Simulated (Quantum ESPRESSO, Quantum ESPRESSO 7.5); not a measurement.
# CaF2 (fluorite type): gap and tunnelling decay against the lattice constant

Aim: the equilibrium lattice constant of CaF2 (fluorite type), and how gap and tunnelling decay along [001] change around it.

Main program and level: Quantum ESPRESSO 7.5; plane-wave DFT, PBE, GBRV ultrasoft pseudopotentials.

This is a report of a sequence of runs, with most program output left out.

### 1. Starting point

Symmetry: Fm-3m, No. 225, cubic system. Conventional cell: a = 5.170 Å, b = 5.170 Å, c = 5.170 Å, α = 90.00°, β = 90.00°, γ = 90.00°. Ca has 8 F at 2.24 Å nearest. F has 4 Ca at 2.24 Å nearest. Farther neighbours and most contacts between anions are not listed.

### 2. Self-consistent run, a = 5.17 Å

pwcond needs a cell whose third axis lies along the current and stands perpendicular to the other two.

a0.scf.in reads:

```
&control
  prefix = 'a0.scf'
  outdir = './out'
  pseudo_dir = './pseudo'
  calculation = 'scf'
  tprnfor = .true.
/
&system
  ibrav = 0
  nat = 6
  ntyp = 2
  ecutwfc = 40
  ecutrho = 200
  occupations = 'fixed'
  nbnd = 28
/
&electrons
  conv_thr = 1e-09
  mixing_beta = 0.6
  electron_maxstep = 120
/
ATOMIC_SPECIES
  Ca  40.0780  ca_pbe_v1.uspp.F.UPF
  F   18.9984  f_pbe_v1.4.uspp.F.UPF
CELL_PARAMETERS angstrom
  3.65574205873445 0.00000000000000 0.00000000000000
  0.00000000000000 3.65574205873445 0.00000000000000
  0.00000000000000 0.00000000000000 5.17000000000000
ATOMIC_POSITIONS crystal
  Ca  0.000000000000 0.000000000000 0.000000000000
  F   0.500000000000 0.000000000000 0.250000000000
  F   0.000000000000 0.500000000000 0.250000000000
  Ca  0.500000000000 0.500000000000 0.500000000000
  F   0.500000000000 0.000000000000 0.750000000000
  F   0.000000000000 0.500000000000 0.750000000000
K_POINTS automatic
  6 6 6 0 0 0
```

Run with:

```console
$ OMP_NUM_THREADS=1 mpirun -n 4 pw.x -nk 4 -in a0.scf.in > a0.scf.out
```

Wall time 10 s (4 MPI ranks of Arm Neoverse V1, shared host); peak memory 0.31 GiB.

This step gave:

| Property | Result |
| --- | --- |
| free energy | -4698.7931 eV |
| valence top, on the run's zero | 5.130 eV |
| conduction bottom, on the run's zero | 13.46 eV |
| gap by band count | 8.334 eV |

### 3. Complex bands with pwcond.x, a = 5.17 Å

ikind = 0 solves one period of the crystal for all kz, real and complex, at each energy and k across. ewind and epsproj trim the two-dimensional plane-wave basis; nz1 sets the subslabs.

a0.cbs.in reads:

```
&inputcond
  outdir = './out'
  prefixl = 'a0.scf'
  band_file = 'a0.cbs'
  ikind = 0
  ewind = 4.0
  epsproj = 1e-05
  nz1 = 7
  energy0 = 9.45
  denergy = -0.15
/
3
  0.00000000 0.00000000 1.00000000
  0.50000000 0.00000000 1.00000000
  0.50000000 0.50000000 1.00000000
71
```

Run with:

```console
$ OMP_NUM_THREADS=1 mpirun -n 4 pwcond.x -in a0.cbs.in > a0.cbs.out
```

Run time: 2.4 min. Hardware: 4 MPI ranks; peak memory 0.25 GiB; 9.6 min of CPU time.

Numbers from this step:

```
peak of the smallest κ at the zone centre : 0.542 Å⁻¹
energy of the peak at the zone centre     : 3.9 eV
peak of the smallest κ at (1/2, 0)        : 0.733 Å⁻¹
peak of the smallest κ at (1/2, 1/2)      : 0.891 Å⁻¹
```

K across = (0, 0) in the cell's reciprocal vectors; values within 0.0025 1/Å of each other count once, columns are sorted by size at each energy, a dash where no further value was kept. Im kz of the slowest decaying states against energy, zero at the highest filled level of the SCF mesh:

```csv
energy (eV),decay 1 (Å⁻¹),decay 2 (Å⁻¹),decay 3 (Å⁻¹)
-1.05,0.404,0.836,1.33
-0.75,0.357,0.745,1.31
-0.30,0.293,1.29,1.32
0.00,0.201,0.546,1.28
0.45,0.274,0.311,0.742
0.75,0.345,0.36,0.817
1.05,0.398,0.874,1.22
1.50,0.444,0.458,0.939
1.80,0.467,0.49,0.973
2.25,0.495,0.528,1.02
2.55,0.509,0.549,1.04
3.00,0.526,0.575,1.07
3.30,0.533,0.588,1.08
3.60,0.539,0.6,1.05
4.05,0.542,0.613,1.02
4.35,0.542,0.62,0.994
4.80,0.536,0.626,0.952
5.10,0.53,0.629,0.923
5.40,0.52,0.629,0.892
5.85,0.5,0.627,0.841
6.15,0.482,0.623,0.803
6.60,0.446,0.615,0.74
6.90,0.416,0.607,0.693
7.35,0.356,0.591,0.609
7.65,0.303,0.54,0.577
7.95,0.232,0.455,0.561
8.40,0.252,0.53,0.669
8.70,0.505,0.634,0.741
9.15,0.457,0.567,0.581
9.45,0.089,0.416,0.43
```

K across = (1/2, 0) in the cell's reciprocal vectors; values within 0.0025 1/Å of each other count once, columns are sorted by size at each energy, a dash where no further value was kept. Table of Im kz of the slowest decaying states by energy, zero at the highest filled level of the SCF mesh:

```csv
energy (eV),decay 1 (Å⁻¹),decay 2 (Å⁻¹),decay 3 (Å⁻¹)
-1.05,0.112,0.168,0.175
-0.75,0.322,0.461,0.464
-0.45,0.496,0.606,1.69
-0.15,0.148,0.602,0.705
0.00,0.245,0.643,0.746
0.15,0.308,0.678,0.781
0.30,0.356,0.71,0.813
0.60,0.43,0.764,0.867
0.90,0.485,0.808,0.911
1.20,0.529,0.844,0.947
1.50,0.565,0.875,0.977
1.80,0.596,0.902,1.00
2.10,0.622,0.925,1.02
2.40,0.644,0.945,1.04
2.70,0.662,0.961,1.05
2.85,0.671,0.969,1.05
3.15,0.686,0.982,1.05
3.45,0.698,0.994,1.05
3.75,0.709,1.00,1.05
4.05,0.718,1.01,1.04
4.35,0.724,1.02,1.03
4.65,0.729,1.02,1.41
4.95,0.732,1.01,1.02
5.25,0.733,0.99,1.02
5.55,0.731,0.971,1.02
5.70,0.73,0.961,1.02
6.00,0.724,0.94,1.02
6.30,0.714,0.92,1.02
6.60,0.7,0.9,1.01
6.90,0.68,0.882,1.00
7.20,0.654,0.867,0.996
7.50,0.621,0.854,0.984
7.80,0.58,0.844,0.969
8.10,0.531,0.836,0.952
8.25,0.503,0.832,0.941
8.55,0.437,0.828,0.916
8.85,0.352,0.827,0.885
9.15,0.227,0.83,0.842
9.45,0.781,0.841,0.966
```

K across = (1/2, 1/2) in the cell's reciprocal vectors; values within 0.0025 1/Å of each other count once, columns are sorted by size at each energy, a dash where no further value was kept. The Im kz of the slowest decaying states by energy, zero at the highest filled level of the SCF mesh:

```csv
energy (eV),decay 1 (Å⁻¹),decay 2 (Å⁻¹),decay 3 (Å⁻¹)
-1.05,0.513,0.837,1.82
-0.75,0.583,0.626,0.63
-0.30,0.198,0.203,0.247
0.00,0.394,0.705,1.74
0.45,0.522,0.692,0.696
0.75,0.582,0.787,0.826
1.05,0.631,0.812,0.917
1.50,0.689,0.843,1.01
1.80,0.721,0.86,1.06
2.25,0.761,0.881,1.11
2.55,0.783,0.892,1.14
3.00,0.812,0.904,1.17
3.30,0.829,0.909,1.19
3.60,0.844,0.912,1.21
4.05,0.864,0.911,1.22
4.35,0.876,0.907,1.23
4.80,0.891,0.895,1.24
5.10,0.883,0.9,1.24
5.40,0.867,0.908,1.24
5.85,0.835,0.919,1.24
6.15,0.807,0.925,1.24
6.60,0.757,0.934,1.24
6.90,0.714,0.939,1.23
7.35,0.636,0.946,1.21
7.65,0.57,0.95,1.19
7.95,0.485,0.954,1.18
8.40,0.276,0.96,1.14
8.70,0.963,1.09,1.15
9.15,0.213,0.968,1.02
9.45,0.288,0.966,0.971
```

### 4. Self-consistent run, a = 5.252 Å

a1.scf.in, as its differences from the input of step 2:

```diff
@@ -1,3 +1,3 @@
 &control
-  prefix = 'a0.scf'
+  prefix = 'a1.scf'
   outdir = './out'
@@ -25,5 +25,5 @@
 CELL_PARAMETERS angstrom
-  3.65574205873445 0.00000000000000 0.00000000000000
-  0.00000000000000 3.65574205873445 0.00000000000000
-  0.00000000000000 0.00000000000000 5.17000000000000
+  3.71372481479175 0.00000000000000 0.00000000000000
+  0.00000000000000 3.71372481479175 0.00000000000000
+  0.00000000000000 0.00000000000000 5.25200000000000
 ATOMIC_POSITIONS crystal
```

Run with:

```console
$ OMP_NUM_THREADS=1 mpirun -n 4 pw.x -nk 4 -in a1.scf.in > a1.scf.out
```

Run time: 11 s. Hardware: 4 MPI ranks; peak memory 0.32 GiB; 45 s of CPU time.

Numbers from this step:

```
free energy                          : -4699.1880 eV
valence top, on the run's zero       : 4.591 eV
conduction bottom, on the run's zero : 12.61 eV
gap by band count                    : 8.023 eV
```

### 5. Complex band structure, a = 5.252 Å

a1.cbs.in, as its differences from the input of step 3:

```diff
@@ -2,4 +2,4 @@
   outdir = './out'
-  prefixl = 'a0.scf'
-  band_file = 'a0.cbs'
+  prefixl = 'a1.scf'
+  band_file = 'a1.cbs'
   ikind = 0
```

Run with:

```console
$ OMP_NUM_THREADS=1 mpirun -n 4 pwcond.x -in a1.cbs.in > a1.cbs.out
```

Run time: 2.5 min. Hardware: 4 MPI ranks; peak memory 0.25 GiB; 9.9 min of CPU time.

Read from the output:

| Property | Result |
| --- | --- |
| peak of the smallest κ at the zone centre | 0.537 Å⁻¹ |
| peak of the smallest κ at (1/2, 0) | 0.727 Å⁻¹ |
| peak of the smallest κ at (1/2, 1/2) | 0.887 Å⁻¹ |

### 6. Self-consistent run, a = 5.335 Å

a2.scf.in, as its differences from the input of step 4:

```diff
@@ -1,3 +1,3 @@
 &control
-  prefix = 'a1.scf'
+  prefix = 'a2.scf'
   outdir = './out'
@@ -25,5 +25,5 @@
 CELL_PARAMETERS angstrom
-  3.71372481479175 0.00000000000000 0.00000000000000
-  0.00000000000000 3.71372481479175 0.00000000000000
-  0.00000000000000 0.00000000000000 5.25200000000000
+  3.77241467763023 0.00000000000000 0.00000000000000
+  0.00000000000000 3.77241467763023 0.00000000000000
+  0.00000000000000 0.00000000000000 5.33500000000000
 ATOMIC_POSITIONS crystal
```

Run with:

```console
$ OMP_NUM_THREADS=1 mpirun -n 4 pw.x -nk 4 -in a2.scf.in > a2.scf.out
```

It took 13 s on 4 MPI ranks; peak memory 0.33 GiB.

Read from the output:

| Item | Value |
| --- | --- |
| free energy | -4699.4549 eV |
| valence top, on the run's zero | 4.083 eV |
| conduction bottom, on the run's zero | 11.80 eV |
| gap by band count | 7.722 eV |

The run needed 11 iterations to bring the estimated error under 1e-09 Ry.

### 7. Complex bands with pwcond.x, a = 5.335 Å

a2.cbs.in, as its differences from the input of step 5:

```diff
@@ -2,4 +2,4 @@
   outdir = './out'
-  prefixl = 'a1.scf'
-  band_file = 'a1.cbs'
+  prefixl = 'a2.scf'
+  band_file = 'a2.cbs'
   ikind = 0
```

Run with:

```console
$ OMP_NUM_THREADS=1 mpirun -n 4 pwcond.x -in a2.cbs.in > a2.cbs.out
```

It took 2.9 min on 4 MPI ranks; peak memory 0.26 GiB; 11 min of CPU time.

Numbers from this step:

```
peak of the smallest κ at the zone centre : 0.531 Å⁻¹
energy of the peak at the zone centre     : 3.6 eV
peak of the smallest κ at (1/2, 0)        : 0.721 Å⁻¹
peak of the smallest κ at (1/2, 1/2)      : 0.882 Å⁻¹
```

### 8. Self-consistent run, a = 5.417 Å

a3.scf.in, as its differences from the input of step 6:

```diff
@@ -1,3 +1,3 @@
 &control
-  prefix = 'a2.scf'
+  prefix = 'a3.scf'
   outdir = './out'
@@ -25,5 +25,5 @@
 CELL_PARAMETERS angstrom
-  3.77241467763023 0.00000000000000 0.00000000000000
-  0.00000000000000 3.77241467763023 0.00000000000000
-  0.00000000000000 0.00000000000000 5.33500000000000
+  3.83039743368753 0.00000000000000 0.00000000000000
+  0.00000000000000 3.83039743368753 0.00000000000000
+  0.00000000000000 0.00000000000000 5.41700000000000
 ATOMIC_POSITIONS crystal
```

Run with:

```console
$ OMP_NUM_THREADS=1 mpirun -n 4 pw.x -nk 4 -in a3.scf.in > a3.scf.out
```

Run time: 13 s. Hardware: 4 MPI ranks; peak memory 0.33 GiB.

This step gave:

| Quantity | Value |
| --- | --- |
| free energy | -4699.6055 eV |
| valence top, on the run's zero | 3.614 eV |
| conduction bottom, on the run's zero | 11.05 eV |
| gap by band count | 7.439 eV |

### 9. Complex band structure, a = 5.417 Å

a3.cbs.in, as its differences from the input of step 7:

```diff
@@ -2,4 +2,4 @@
   outdir = './out'
-  prefixl = 'a2.scf'
-  band_file = 'a2.cbs'
+  prefixl = 'a3.scf'
+  band_file = 'a3.cbs'
   ikind = 0
```

Run with:

```console
$ OMP_NUM_THREADS=1 mpirun -n 4 pwcond.x -in a3.cbs.in > a3.cbs.out
```

Run time: 3.7 min. Hardware: 4 MPI ranks; peak memory 0.3 GiB; 15 min of CPU time.

This step gave:

```
peak of the smallest κ at the zone centre : 0.525 Å⁻¹
energy of the peak at the zone centre     : 3.45 eV
peak of the smallest κ at (1/2, 0)        : 0.716 Å⁻¹
peak of the smallest κ at (1/2, 1/2)      : 0.875 Å⁻¹
```

### 10. SCF with pw.x, a = 5.5 Å

a4.scf.in, as its differences from the input of step 8:

```diff
@@ -1,3 +1,3 @@
 &control
-  prefix = 'a3.scf'
+  prefix = 'a4.scf'
   outdir = './out'
@@ -25,5 +25,5 @@
 CELL_PARAMETERS angstrom
-  3.83039743368753 0.00000000000000 0.00000000000000
-  0.00000000000000 3.83039743368753 0.00000000000000
-  0.00000000000000 0.00000000000000 5.41700000000000
+  3.88908729652601 0.00000000000000 0.00000000000000
+  0.00000000000000 3.88908729652601 0.00000000000000
+  0.00000000000000 0.00000000000000 5.50000000000000
 ATOMIC_POSITIONS crystal
```

Run with:

```console
$ OMP_NUM_THREADS=1 mpirun -n 4 pw.x -nk 4 -in a4.scf.in > a4.scf.out
```

Run time: 13 s. Hardware: 4 MPI ranks; peak memory 0.34 GiB.

Numbers from this step:

* free energy: -4699.6596 eV
* valence top, on the run's zero: 3.171 eV
* conduction bottom, on the run's zero: 10.34 eV
* gap by band count: 7.167 eV

### 11. Complex bands with pwcond.x, a = 5.5 Å

a4.cbs.in, as its differences from the input of step 9:

```diff
@@ -2,4 +2,4 @@
   outdir = './out'
-  prefixl = 'a3.scf'
-  band_file = 'a3.cbs'
+  prefixl = 'a4.scf'
+  band_file = 'a4.cbs'
   ikind = 0
```

Run with:

```console
$ OMP_NUM_THREADS=1 mpirun -n 4 pwcond.x -in a4.cbs.in > a4.cbs.out
```

Elapsed: 4 min, on 4 MPI ranks; peak memory 0.31 GiB; 16 min of CPU time.

Read from the output:

```
peak of the smallest κ at the zone centre : 0.52 Å⁻¹
energy of the peak at the zone centre     : 3.3 eV
peak of the smallest κ at (1/2, 0)        : 0.71 Å⁻¹
peak of the smallest κ at (1/2, 1/2)      : 0.869 Å⁻¹
```

K across = (0, 0) in the cell's reciprocal vectors; values within 0.0025 1/Å of each other count once, columns are sorted by size at each energy, a dash where no further value was kept. Table of Im kz of the slowest decaying states by energy, zero at the highest filled level of the SCF mesh:

```csv
energy (eV),decay 1 (Å⁻¹),decay 2 (Å⁻¹),decay 3 (Å⁻¹)
-1.050,0.484,0.856,1.34
-0.450,0.331,0.633,1.31
0.000,0.202,0.605,1.28
0.450,0.295,0.32,0.808
1.050,0.409,0.423,0.941
1.500,0.451,0.484,1.00
1.950,0.482,0.529,1.05
2.550,0.507,0.572,1.10
3.000,0.517,0.595,1.08
3.450,0.52,0.612,1.05
4.050,0.513,0.626,1.00
4.500,0.498,0.631,0.958
4.950,0.475,0.631,0.91
5.550,0.429,0.624,0.839
6.000,0.378,0.614,0.777
6.450,0.306,0.598,0.705
7.050,0.128,0.567,0.584
7.500,0.455,0.534,0.736
7.950,0.217,0.49,0.689
8.550,0.049,0.402,0.57
9.000,0.038,0.241,0.292
```

### 12. Ground state, a = 5.582 Å

a5.scf.in, as its differences from the input of step 10:

```diff
@@ -1,3 +1,3 @@
 &control
-  prefix = 'a4.scf'
+  prefix = 'a5.scf'
   outdir = './out'
@@ -25,5 +25,5 @@
 CELL_PARAMETERS angstrom
-  3.88908729652601 0.00000000000000 0.00000000000000
-  0.00000000000000 3.88908729652601 0.00000000000000
-  0.00000000000000 0.00000000000000 5.50000000000000
+  3.94707005258331 0.00000000000000 0.00000000000000
+  0.00000000000000 3.94707005258331 0.00000000000000
+  0.00000000000000 0.00000000000000 5.58200000000000
 ATOMIC_POSITIONS crystal
```

Run with:

```console
$ OMP_NUM_THREADS=1 mpirun -n 4 pw.x -nk 4 -in a5.scf.in > a5.scf.out
```

Elapsed: 12 s, on 4 MPI ranks; peak memory 0.35 GiB.

Read from the output:

| Item | Value |
| --- | --- |
| free energy | -4699.6300 eV |
| valence top, on the run's zero | 2.762 eV |
| conduction bottom, on the run's zero | 9.673 eV |
| gap by band count | 6.911 eV |

### 13. Complex band structure, a = 5.582 Å

a5.cbs.in, as its differences from the input of step 11:

```diff
@@ -2,4 +2,4 @@
   outdir = './out'
-  prefixl = 'a4.scf'
-  band_file = 'a4.cbs'
+  prefixl = 'a5.scf'
+  band_file = 'a5.cbs'
   ikind = 0
```

Run with:

```console
$ OMP_NUM_THREADS=1 mpirun -n 4 pwcond.x -in a5.cbs.in > a5.cbs.out
```

Run time: 4.2 min. Hardware: 4 MPI ranks; peak memory 0.31 GiB.

Read from the output:

```
peak of the smallest κ at the zone centre : 0.515 Å⁻¹
energy of the peak at the zone centre     : 3.15 eV
peak of the smallest κ at (1/2, 0)        : 0.705 Å⁻¹
peak of the smallest κ at (1/2, 1/2)      : 0.864 Å⁻¹
```

### 14. Self-consistent run, a = 5.665 Å

a6.scf.in, as its differences from the input of step 12:

```diff
@@ -1,3 +1,3 @@
 &control
-  prefix = 'a5.scf'
+  prefix = 'a6.scf'
   outdir = './out'
@@ -25,5 +25,5 @@
 CELL_PARAMETERS angstrom
-  3.94707005258331 0.00000000000000 0.00000000000000
-  0.00000000000000 3.94707005258331 0.00000000000000
-  0.00000000000000 0.00000000000000 5.58200000000000
+  4.00575991542179 0.00000000000000 0.00000000000000
+  0.00000000000000 4.00575991542179 0.00000000000000
+  0.00000000000000 0.00000000000000 5.66500000000000
 ATOMIC_POSITIONS crystal
```

Run with:

```console
$ OMP_NUM_THREADS=1 mpirun -n 4 pw.x -nk 4 -in a6.scf.in > a6.scf.out
```

It took 13 s on 4 MPI ranks; peak memory 0.37 GiB.

Numbers from this step:

* free energy: -4699.5285 eV
* valence top, on the run's zero: 2.375 eV
* conduction bottom, on the run's zero: 9.040 eV
* gap by band count: 6.665 eV

### 15. Complex bands with pwcond.x, a = 5.665 Å

a6.cbs.in, as its differences from the input of step 13:

```diff
@@ -2,4 +2,4 @@
   outdir = './out'
-  prefixl = 'a5.scf'
-  band_file = 'a5.cbs'
+  prefixl = 'a6.scf'
+  band_file = 'a6.cbs'
   ikind = 0
```

Run with:

```console
$ OMP_NUM_THREADS=1 mpirun -n 4 pwcond.x -in a6.cbs.in > a6.cbs.out
```

Wall time 4.5 min (4 MPI ranks); peak memory 0.32 GiB; 18 min of CPU time.

This step gave:

- peak of the smallest κ at the zone centre: 0.51 Å⁻¹
- peak of the smallest κ at (1/2, 0): 0.7 Å⁻¹
- peak of the smallest κ at (1/2, 1/2): 0.858 Å⁻¹

(Part 1 of 2 ends here.)

[Logs are printed without paths, hosts, clocks, repeated set-up lines and the standing remarks that a program may print on its own settings, such as how far it seeks lower states.]

[Hosts, paths, dates, database ids (printed as entryN), source tags and the programs' standing remarks are cut or masked in the printed files.]

[Maps of the electrostatic potential energy from the unnamed code leave out the sawtooth potential of an applied field or a dipole correction, so their vacuum need not be flat; planar profiles and work functions include it.]
